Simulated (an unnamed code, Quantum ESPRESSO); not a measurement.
# silicene, 1 layer: the energy at a withheld member of a series

Method. Quantum ESPRESSO 7.5, PBE, GBRV ultrasoft. Cell and atoms are first relaxed; each strained cell is then held and the atoms relax in it. A periodic run with 15 Å of vacuum in the starting cell gives the vacuum levels, and bands follow along a path. The series steps biaxial strain. Energies count from the lowest.

| biaxial strain | energy (eV) |
| --- | --- |
| -4 % | 0.1153 |
| -3 % | 0.0644 |
| -2 % | 0.0282 |
| -1 % | 0.0068 |
| 0 % | 0.0000 |
| 1 % | 0.0076 |
| 2 % | 0.0292 |
| 4 % | 0.1125 |

To predict: What is the energy at 3 %?

**Fit.** The rows at 2 % and 4 % give a slope of (0.1125 − (0.0292))/(4 − (2)) = 0.04165, so a straight line gives 0.0708 eV. A parabola through these and the row at 1 % gives 0.0642 eV.

**Check.** 0.0644 eV. The line misses by +0.0064 and the parabola by −0.0002 eV. The parabola does better.

**Limits.** Semilocal gaps are too small; the 1×1 cell can't ripple over many cells under compression as a free sheet would. No spin-orbit coupling.

Wall times in the study that this comes from, which may hold more runs than are used here (PBE, Si, 2 atoms), all on 4 MPI ranks of Intel Xeon Platinum 8488C (Sapphire Rapids), shared host:

| program | run | k-mesh | cutoff | runs | wall time |
| --- | --- | --- | --- | --- | --- |
| Quantum ESPRESSO's pw.x | relaxation of atoms | 12×12×1 | 50 Ry | 9 | 9.9 to 60 s each |
| Quantum ESPRESSO's pw.x | SCF | 12×12×1 | 40 Ry | 9 | 6.8 to 8.8 s each |
| Quantum ESPRESSO's pp.x | post-processing | – | – | 9 | 1.2 to 1.4 s each |
| Quantum ESPRESSO's pw.x | bands at fixed density | – | 40 Ry | 9 | 8.2 to 9.4 s each |

Each time is that of one step. Some steps read the files of earlier runs, which need not all be listed here.
